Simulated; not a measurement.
The crystal is HfSeS (2H monolayer (Janus)).

The cell holds 3 atoms: 1 Hf, 1 S and 1 Se. Cell: a = 3.612 Å, b = 3.612 Å, c = 29.700 Å, α = 90.0°, β = 90.0°, γ = 120.0°. Vacuum lies along c.

```xyz
3
Lattice="3.6118 0.0000 0.0000 -1.8059 3.1279 0.0000 0.0000 0.0000 29.7000" Properties=species:S:1:pos:R:3
Hf    0.0000    2.0853   14.9664
S     1.8059    1.0426   16.4706
Se    1.8059    1.0426   13.2294
```

The structure was relaxed with PBE. The runs that relaxed it are not among those shown. Spin-orbit coupling is left out unless a run names it. PAW set soft_2, made with PBE.

Gaps computed with an electronic-structure code without a self-energy: PBE 0.98 eV, HSE06 1.70 eV and PBE0 2.39 eV.

Question: What gap should G0W0 on PBE give (6×6×1 mesh, 446 empty bands, screening to 70 eV, default PAW files)?

About 1.86 eV: on its mesh the run moves the gap from 1.02 eV by +0.88 eV, and the mesh misses the edges by 0.03 eV. Among the scalar-relativistic levels given, HSE06 is nearest (−0.16 eV). Bands and cutoff are finite, so the gap is not at the basis limit. The miss can reach some tenths of an eV and take either sign; the mesh is an error of its own. The mesh in the plane is coarse for a sheet; gap and any exciton binding can still move on denser ones. The many-body steps are scalar-relativistic: spin-orbit coupling is not in them.

Measured cost of this study's runs, whether or not they are used above (HfSeS, 3 atoms, k-mesh 6×6×1, cutoff 420 eV), all on 8 threads of Arm Neoverse V1, shared host:

| run | level | empty bands | screening cutoff | frequencies | wall time |
| --- | --- | --- | --- | --- | --- |
| SCF and bands | PBE | – | – | – | 2.9 s |
| G0W0 | PBE | 446 | 70 eV | contour deformation | 2.7 min |
| SCF and bands | HSE06 | – | – | – | 57 s |
| SCF and bands | PBE0 | – | – | – | 56 s |

[Paths, hosts, dates, memory and timing lines, banners, echoed tables and standing remarks are left out of the program output.]

[Logs are printed without paths, hosts, clocks, repeated set-up lines and the standing remarks that a program may print on its own settings, such as how far it seeks lower states.]

[Runs of the session that timed out or met a known fault of the program may be left out.]

[Cells called generated may have been cut or substituted from an entry of the Crystallography Open Database or the Materials Project.]

[Hosts, paths, dates, database ids (printed as entryN), source tags and the programs' standing remarks are cut or masked in the printed files.]
